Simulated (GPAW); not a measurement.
# O/Ag(111) in an electric field

How does O/Ag(111) screen a perpendicular field?

Calculated with GPAW 26.7.0; GPAW, PAW setups; slab in vacuum, relaxation, in the first sound run; inputs show where later runs differ.

This is a report of a sequence of runs, with most program output left out.

## (1) The starting structure

The cell holds 5 atoms: 4 Ag and 1 O. Cell: a = 2.892 Å, b = 2.892 Å, c = 26.621 Å, α = 90.0°, β = 90.0°, γ = 60.0°. Vacuum lies along c.

## (2) Relaxing the atoms

Forces are removed first; all later runs use this geometry. The lowest 2 atoms are held at bulk positions and keep their forces.

File run.py:

```python
import json
import numpy as np
from ase import Atoms
from ase.constraints import FixAtoms
from ase.optimize import BFGS
from gpaw import GPAW, PW

slab = Atoms(
    ['Ag', 'Ag', 'Ag', 'Ag', 'O'],
    positions=[
        [0.00000, 0.00000, 9.00000],
        [1.44603, 0.83487, 11.36136],
        [2.89207, 1.66974, 13.72273],
        [0.00000, 0.00000, 16.08409],
        [1.44603, 0.00000, 17.62067]],
    cell=[[2.89207, 0.0, 0.0], [1.44603, 2.5046, 0.0], [0.0, 0.0, 26.62067]],
    pbc=[True, True, False])

slab.calc = GPAW(mode=PW(500), xc='PBE', kpts={'size': (12, 12, 1), 'gamma': True},
                 occupations={'name': 'fermi-dirac', 'width': 0.1}, nbands='160%',
                 convergence={'density': 1e-05}, maxiter=200,
                 poissonsolver={'dipolelayer': 'xy'},
                 symmetry={'tolerance': 1e-3, 'extra_ids': [1, 1, 0, 0, 0]}, txt='slab.txt')
result = {}
slab.set_constraint(FixAtoms([0, 1]))
path = []
opt = BFGS(slab, maxstep=0.2)
opt.attach(lambda: path.append((slab.get_potential_energy(), slab.positions.tolist(), slab.get_forces().tolist())))
result['relaxed'] = bool(opt.run(fmax=0.03, steps=40))
result['path'] = path
energy = slab.get_potential_energy()
fermi = slab.calc.get_fermi_level()
v = slab.calc.get_electrostatic_potential().mean((0, 1)) - fermi
n = slab.calc.get_pseudo_density().mean((0, 1))
L = slab.cell[2, 2]
z = np.arange(len(v)) * L / len(v)
low, high = slab.positions[:, 2].min(), slab.positions[:, 2].max()
below, above = np.interp([low - 6.8, high + 6.8], z, v)
slopes = [np.interp(x, z, np.gradient(v, z)) for x in (low - 6.8, high + 6.8)]
eps = np.array([[slab.calc.get_eigenvalues(k, s) for k in range(len(slab.calc.get_ibz_k_points()))]
                for s in range(slab.calc.get_number_of_spins())]) - fermi
top, bottom = eps[eps < 0].max(), eps[eps > 0].min()
dipole = slab.get_dipole_moment()[2]
print(f'energy {energy:.4f} eV, Fermi level {fermi:.4f} eV, dipole {dipole:.5f} e A')
print(f'potential 6.8 A off the faces, from the Fermi level: lower {below:.4f} eV, upper {above:.4f} eV')
print(f'slope of the potential there: lower {slopes[0]:.5f}, upper {slopes[1]:.5f} eV/A')
print(f'nearest levels on the mesh: {top:.4f} and {bottom:.4f} eV')
print('magnetic moment', round(slab.get_magnetic_moment(), 3))
result.update(energy=energy, fermi=fermi, dipole=dipole, below=below, above=above, slopes=slopes, edges=[top, bottom],
              z=z.tolist(), v=v.tolist(), n=n.tolist(), positions=slab.positions.tolist(),
              forces=slab.get_forces(apply_constraint=False).tolist(), moments=slab.get_magnetic_moments().tolist())
json.dump(result, open('result.json', 'w'))
```

The run is started by

```console
> OMP_NUM_THREADS=1 OPENBLAS_NUM_THREADS=1 python run.py
```

It took 2.4 h on 1 thread of Arm Neoverse V1, shared host; peak memory 0.44 GiB.

Relaxation path (22 of 27):

```
step  energy less that of the first step (eV)  largest force (eV/Å)
   1                                   0.0000                0.9902
   2                                  -0.0241                0.8186
   3                                  -0.0708                0.3967
   5                                  -0.0748                0.1544
   6                                  -0.0766                0.1295
   7                                  -0.0781                0.1365
   8                                  -0.0793                0.0926
  10                                  -0.0796                0.1060
  11                                  -0.0802                0.1672
  12                                  -0.0810                0.4140
  13                                  -0.0833                0.5063
  15                                  -0.0953                0.5761
  16                                  -0.1143                0.1978
  17                                  -0.1194                0.1705
  18                                  -0.1177                0.1611
  20                                  -0.1240                0.1613
  21                                  -0.1339                0.2384
  22                                  -0.1448                0.3341
  23                                  -0.1557                0.3243
  25                                  -0.1608                0.1001
  26                                  -0.1616                0.0339
  27                                  -0.1616                0.0276
```

The atoms that moved most (Å):

```
atom     dx      dy      dz  length
  O5  0.000   0.465  -0.129   0.483
 Ag4  0.000  -0.351   0.090   0.363
 Ag3  0.000  -0.262   0.062   0.269
```

Final coordinates:

```xyz
5
Lattice="2.8921 0.0000 0.0000 1.4460 2.5046 0.0000 0.0000 0.0000 26.6207" Properties=species:S:1:pos:R:3
Ag    0.0000    0.0000    9.0000
Ag    1.4460    0.8349   11.3614
Ag    2.8921    1.4079   13.7851
Ag    0.0000   -0.3511   16.1746
O     1.4460    0.4649   17.4913
```

This step gave:

```yaml
dipole_along_the_normal: -0.1558 e·Å
levels_nearest_the_fermi_level_on_the_mesh: -0.001711, 0.01066 eV from the Fermi level
upper_work_function: 8.317 eV
lower_work_function: 4.452 eV
```

Electrostatic potential energy of an electron (without an applied field's), less the Fermi level, planar mean against z:

z (Å), electrostatic potential energy of an electron (without an applied field's), less the Fermi level, planar mean (eV) and a bar from the least value:
```
      0.0        6.4 ############################
      0.5        4.5 ##########################
      1.0        4.5 ##########################
      1.5        4.5 ##########################
      2.0        4.5 ##########################
      2.5        4.5 ##########################
      3.0        4.5 ##########################
      3.5        4.5 ##########################
      4.0        4.5 ##########################
      4.5        4.4 ##########################
      5.0        4.4 ##########################
      5.5        4.4 ##########################
      6.0        4.4 ##########################
      6.5        4.4 ##########################
      7.0        4.2 ##########################
      7.5        3.5 #########################
      8.0        0.9 ######################
      8.5       -8.9 ############
      9.0      -20.5 
      9.5       -8.9 ############
     10.0        0.2 ######################
     10.5       -1.3 ####################
     11.0      -13.5 #######
     11.5      -19.5 #
     12.0       -5.2 ################
     12.5        1.0 ######################
     13.0       -2.2 ###################
     13.5      -15.9 #####
     14.0      -17.8 ###
     14.5       -3.5 ##################
     15.0        1.0 ######################
     15.5       -4.3 #################
     16.0      -18.8 ##
     16.5      -14.5 ######
     17.0       -3.3 ##################
     17.5       -8.8 ############
     18.0        4.2 ##########################
     18.5        7.7 #############################
     19.0        8.2 ##############################
     19.5        8.3 ##############################
     20.0        8.3 ##############################
     20.5        8.3 ##############################
     21.0        8.3 ##############################
     21.5        8.3 ##############################
     22.0        8.3 ##############################
     22.5        8.3 ##############################
     23.0        8.3 ##############################
     23.5        8.3 ##############################
     24.0        8.3 ##############################
     24.5        8.3 ##############################
     25.0        8.3 ##############################
     25.5        8.3 ##############################
     26.0        8.3 ##############################
     26.5        7.1 #############################
```

The pseudo valence density, planar mean oscillates, so the rows of the table below give means over windows of 2.38 Å about each position, cut where the curve ends. Its maxima inside the range that stand out by 2 % of the span (Å: e/Å³): 8.9: 2.52, 11.4: 2.55, 13.7: 2.46, 16.2: 2.57, 17.5: 0.969. Its minima: 10.3: 0.197, 12.5: 0.178, 15.0: 0.190, 16.9: 0.620.

Table of pseudo valence density, planar mean by z; means over each step:

```csv
z (Å),"pseudo valence density, planar mean (e/Å³)"
3.57,6.1e-6
5.95,0.00231
8.33,0.878
10.71,0.988
13.09,0.974
15.47,0.983
17.85,0.467
20.23,7.1e-4
22.61,0
```

The relaxation lowered the energy of the cell by 0.162 eV (energies extrapolated to zero smearing; the optimiser's log prints free energies). The largest force left on a free atom is 0.028 eV/Å.

## (3) The slab's potential

With the geometry fixed, the planar mean of the potential gives the vacuum level on each side.

This step: GPAW, PAW setups; slab in vacuum (GPAW 26.7.0).

run.py: that of step 2 with these lines changed.

```diff
@@ -3,4 +3,2 @@
 from ase import Atoms
-from ase.constraints import FixAtoms
-from ase.optimize import BFGS
 from gpaw import GPAW, PW
@@ -12,5 +10,5 @@
         [1.44603, 0.83487, 11.36136],
-        [2.89207, 1.66974, 13.72273],
-        [0.00000, 0.00000, 16.08409],
-        [1.44603, 0.00000, 17.62067]],
+        [2.89207, 1.40793, 13.78511],
+        [0.00000, -0.35111, 16.17456],
+        [1.44603, 0.46494, 17.49134]],
     cell=[[2.89207, 0.0, 0.0], [1.44603, 2.5046, 0.0], [0.0, 0.0, 26.62067]],
@@ -22,10 +20,4 @@
                  poissonsolver={'dipolelayer': 'xy'},
-                 symmetry={'tolerance': 1e-3, 'extra_ids': [1, 1, 0, 0, 0]}, txt='slab.txt')
+                 symmetry={'tolerance': 1e-3}, txt='slab.txt')
 result = {}
-slab.set_constraint(FixAtoms([0, 1]))
-path = []
-opt = BFGS(slab, maxstep=0.2)
-opt.attach(lambda: path.append((slab.get_potential_energy(), slab.positions.tolist(), slab.get_forces().tolist())))
-result['relaxed'] = bool(opt.run(fmax=0.03, steps=40))
-result['path'] = path
 energy = slab.get_potential_energy()
```

It took 6.4 min on 1 thread; peak memory 0.43 GiB.

Numbers from this step:

| Quantity | Value |
| --- | --- |
| levels nearest the Fermi level on the mesh | -0.001806, 0.01056 eV from the Fermi level |
| lower work function | 4.453 eV |

The electrostatic potential energy of an electron (without an applied field's), less the Fermi level, planar mean oscillates, so the rows of the table below give means over windows of 1 Å about each position, cut where the curve ends. Its maxima inside the range that stand out by 2 % of the span (Å: eV): 10.2: 0.749, 12.5: 1.12, 15.0: 0.989, 17.0: -3.23, 21.3: 8.32. Its minima: 9.0: -20.6, 11.3: -20.7, 13.8: -20.8, 16.2: -20.8, 17.5: -8.93.

Table of electrostatic potential energy of an electron (without an applied field's), less the Fermi level, planar mean by z; means over each step:

z (Å), electrostatic potential energy of an electron (without an applied field's), less the Fermi level, planar mean (eV) and a bar from the least value:
```
        0        5.2 ##########################
        1        4.5 #########################
        2        4.5 #########################
        3        4.5 #########################
        4        4.5 #########################
        5        4.4 #########################
        6        4.4 #########################
        7        4.1 #########################
        8       -0.3 ###################
        9      -16.0 
       10       -1.6 ##################
       11      -12.6 ####
       12       -6.8 ###########
       13       -4.1 ###############
       14      -14.8 ##
       15       -0.6 ###################
       16      -15.2 #
       17       -6.8 ###########
       18        2.1 ######################
       19        8.2 ##############################
       20        8.3 ##############################
       21        8.3 ##############################
       22        8.3 ##############################
       23        8.3 ##############################
       24        8.3 ##############################
       25        8.3 ##############################
       26        8.1 ##############################
```

The pseudo valence density, planar mean oscillates, so the rows of the table below give means over windows of 2.38 Å about each position, cut where the curve ends. Its maxima inside the range that stand out by 2 % of the span (Å: e/Å³): 8.9: 2.52, 11.4: 2.55, 13.7: 2.46, 16.2: 2.57, 17.5: 0.969. Its minima: 10.3: 0.197, 12.5: 0.178, 15.0: 0.190, 16.9: 0.620.

Table of pseudo valence density, planar mean by z; means over each step:

```
z (Å)  pseudo valence density, planar mean (e/Å³)
 3.57                                      6.1e-6
 5.95                                     0.00231
 8.33                                       0.878
10.71                                       0.988
13.09                                       0.974
15.47                                       0.983
17.85                                       0.467
20.23                                      7.1e-4
22.61                                           0
```

Force by atom:

| atom | x (eV/Å) | y (eV/Å) | z (eV/Å) | size |
| --- | --- | --- | --- | --- |
| Ag1 | 0.000 | 0.003 | -0.167 | 0.167 |
| Ag2 | 0.000 | -0.073 | 0.166 | 0.181 |
| Ag3 | 0.000 | 0.019 | -0.002 | 0.020 |
| Ag4 | 0.000 | 0.025 | 0.001 | 0.025 |
| O5 | 0.000 | 0.027 | -0.006 | 0.027 |

The potential is flat to 0.001 eV/Å where it is read, so the vacuum is wide enough.

## (4) Field on

A uniform field along the normal polarises the slab; the atoms stay fixed, so this is the electronic response alone.

run.py: that of step 3 with these lines changed.

```diff
@@ -4,2 +4,3 @@
 from gpaw import GPAW, PW
+from gpaw.external import ConstantElectricField
 
@@ -20,2 +21,3 @@
                  poissonsolver={'dipolelayer': 'xy'},
+                 external=ConstantElectricField(-0.2, [0, 0, 1]),
                  symmetry={'tolerance': 1e-3}, txt='slab.txt')
```

Elapsed: 12 min, on 1 thread; peak memory 0.67 GiB.

This step gave:

```yaml
dipole_along_the_normal: -0.2405 e·Å
levels_nearest_the_fermi_level_on_the_mesh: -0.003156, 0.008864 eV from the Fermi level
potential_below_the_slab_the_applied_field_s_own_ramp_left_out: 3.263 eV from the Fermi level
potential_above_the_slab_the_applied_field_s_own_ramp_left_out: 9.275 eV from the Fermi level
```

The electrostatic potential energy of an electron (without an applied field's), less the Fermi level, planar mean by z:

| z (Å) | electrostatic potential energy of an electron (without an applied field's), less the Fermi level, planar mean (eV) |
| --- | --- |
| 0.0 | 6.27 |
| 0.5 | 3.26 |
| 1.0 | 3.26 |
| 1.5 | 3.26 |
| 2.0 | 3.26 |
| 2.5 | 3.26 |
| 3.0 | 3.26 |
| 3.5 | 3.26 |
| 4.0 | 3.26 |
| 4.5 | 3.26 |
| 5.0 | 3.26 |
| 5.5 | 3.25 |
| 6.0 | 3.24 |
| 6.5 | 3.19 |
| 7.0 | 3.02 |
| 7.5 | 2.38 |
| 8.0 | -0.150 |
| 8.5 | -9.89 |
| 9.0 | -21.4 |
| 9.5 | -9.67 |
| 10.0 | -0.462 |
| 10.5 | -1.82 |
| 11.0 | -14.0 |
| 11.5 | -19.9 |
| 12.0 | -5.44 |
| 12.5 | 0.846 |
| 13.0 | -2.25 |
| 13.5 | -15.8 |
| 14.0 | -17.6 |
| 14.5 | -3.24 |
| 15.0 | 1.32 |
| 15.5 | -3.90 |
| 16.0 | -18.2 |
| 16.5 | -13.8 |
| 17.0 | -2.60 |
| 17.5 | -7.99 |
| 18.0 | 5.07 |
| 18.5 | 8.66 |
| 19.0 | 9.18 |
| 19.5 | 9.26 |
| 20.0 | 9.27 |
| 20.5 | 9.28 |
| 21.0 | 9.28 |
| 21.5 | 9.28 |
| 22.0 | 9.28 |
| 22.5 | 9.28 |
| 23.0 | 9.28 |
| 23.5 | 9.28 |
| 24.0 | 9.28 |
| 24.5 | 9.27 |
| 25.0 | 9.27 |
| 25.5 | 9.27 |
| 26.0 | 9.27 |
| 26.5 | 7.33 |

Force by atom:

| atom | x (eV/Å) | y (eV/Å) | z (eV/Å) | size |
| --- | --- | --- | --- | --- |
| Ag1 | 0.000 | 0.003 | -0.164 | 0.164 |
| Ag2 | 0.000 | -0.073 | 0.163 | 0.178 |
| Ag3 | 0.000 | 0.019 | -0.004 | 0.020 |
| Ag4 | -0.001 | 0.025 | -0.025 | 0.036 |
| O5 | 0.000 | 0.027 | 0.019 | 0.033 |

The dipole is now -0.241 e Å, against -0.16 in the run without a field.

## (5) In a field

run.py: that of step 4 with these lines changed.

```diff
@@ -21,3 +21,3 @@
                  poissonsolver={'dipolelayer': 'xy'},
-                 external=ConstantElectricField(-0.2, [0, 0, 1]),
+                 external=ConstantElectricField(-0.1, [0, 0, 1]),
                  symmetry={'tolerance': 1e-3}, txt='slab.txt')
```

Elapsed: 13 min, on 1 thread; peak memory 0.67 GiB.

Numbers from this step:

| Property | Result |
| --- | --- |
| dipole along the normal | -0.1976 e·Å |
| levels nearest the Fermi level on the mesh | -0.002272, 0.009737 eV from the Fermi level |
| potential below the slab, the applied field's own ramp left out | 3.856 eV from the Fermi level |
| potential above the slab, the applied field's own ramp left out | 8.796 eV from the Fermi level |

The electrostatic potential energy of an electron (without an applied field's), less the Fermi level, planar mean oscillates, so the rows of the table below give means over windows of 1 Å about each position, cut where the curve ends. Its maxima inside the range that stand out by 2 % of the span (Å: eV): 10.2: 0.434, 12.5: 1.04, 15.0: 1.16, 17.0: -2.86, 21.3: 8.80. Its minima: 9.0: -21.0, 11.3: -20.9, 13.8: -20.7, 16.2: -20.5, 17.5: -8.52.

Electrostatic potential energy of an electron (without an applied field's), less the Fermi level, planar mean against z; means over each step:

z (Å), electrostatic potential energy of an electron (without an applied field's), less the Fermi level, planar mean (eV) and a bar from the least value:
```
        0        4.8 #########################
        1        3.9 ########################
        2        3.9 ########################
        3        3.9 ########################
        4        3.9 ########################
        5        3.9 ########################
        6        3.8 ########################
        7        3.5 ########################
        8       -0.9 ###################
        9      -16.4 
       10       -1.9 #################
       11      -12.8 ####
       12       -7.0 ###########
       13       -4.1 ###############
       14      -14.7 ##
       15       -0.4 ###################
       16      -15.0 ##
       17       -6.5 ############
       18        2.6 #######################
       19        8.6 ##############################
       20        8.8 ##############################
       21        8.8 ##############################
       22        8.8 ##############################
       23        8.8 ##############################
       24        8.8 ##############################
       25        8.8 ##############################
       26        8.6 ##############################
```

Force by atom:

| atom | x (eV/Å) | y (eV/Å) | z (eV/Å) | size |
| --- | --- | --- | --- | --- |
| Ag1 | 0.000 | 0.003 | -0.163 | 0.163 |
| Ag2 | 0.000 | -0.073 | 0.166 | 0.181 |
| Ag3 | 0.000 | 0.019 | -0.002 | 0.020 |
| Ag4 | -0.001 | 0.025 | -0.011 | 0.027 |
| O5 | 0.000 | 0.027 | 0.006 | 0.027 |

The dipole is now -0.198 e Å, against -0.16 in the run without a field.

## (6) In a field

run.py: that of step 5 with these lines changed.

```diff
@@ -21,3 +21,3 @@
                  poissonsolver={'dipolelayer': 'xy'},
-                 external=ConstantElectricField(-0.1, [0, 0, 1]),
+                 external=ConstantElectricField(-0.05, [0, 0, 1]),
                  symmetry={'tolerance': 1e-3}, txt='slab.txt')
```

Elapsed: 12 min, on 1 thread; peak memory 0.67 GiB.

## (7) Field on

run.py: that of step 6 with these lines changed.

```diff
@@ -21,3 +21,3 @@
                  poissonsolver={'dipolelayer': 'xy'},
-                 external=ConstantElectricField(-0.05, [0, 0, 1]),
+                 external=ConstantElectricField(0.05, [0, 0, 1]),
                  symmetry={'tolerance': 1e-3}, txt='slab.txt')
```

Run time: 14 min. Hardware: 1 thread; peak memory 0.68 GiB.

## (8) Field on

run.py: that of step 7 with these lines changed.

```diff
@@ -21,3 +21,3 @@
                  poissonsolver={'dipolelayer': 'xy'},
-                 external=ConstantElectricField(0.05, [0, 0, 1]),
+                 external=ConstantElectricField(0.1, [0, 0, 1]),
                  symmetry={'tolerance': 1e-3}, txt='slab.txt')
```

It took 14 min on 1 thread; peak memory 0.67 GiB.

(Continued in part 2 of 2.)

[Logs are printed without paths, hosts, clocks, repeated set-up lines and the standing remarks that a program may print on its own settings, such as how far it seeks lower states.]

[Hosts, paths, dates, database ids (printed as entryN), source tags and the programs' standing remarks are cut or masked in the printed files.]
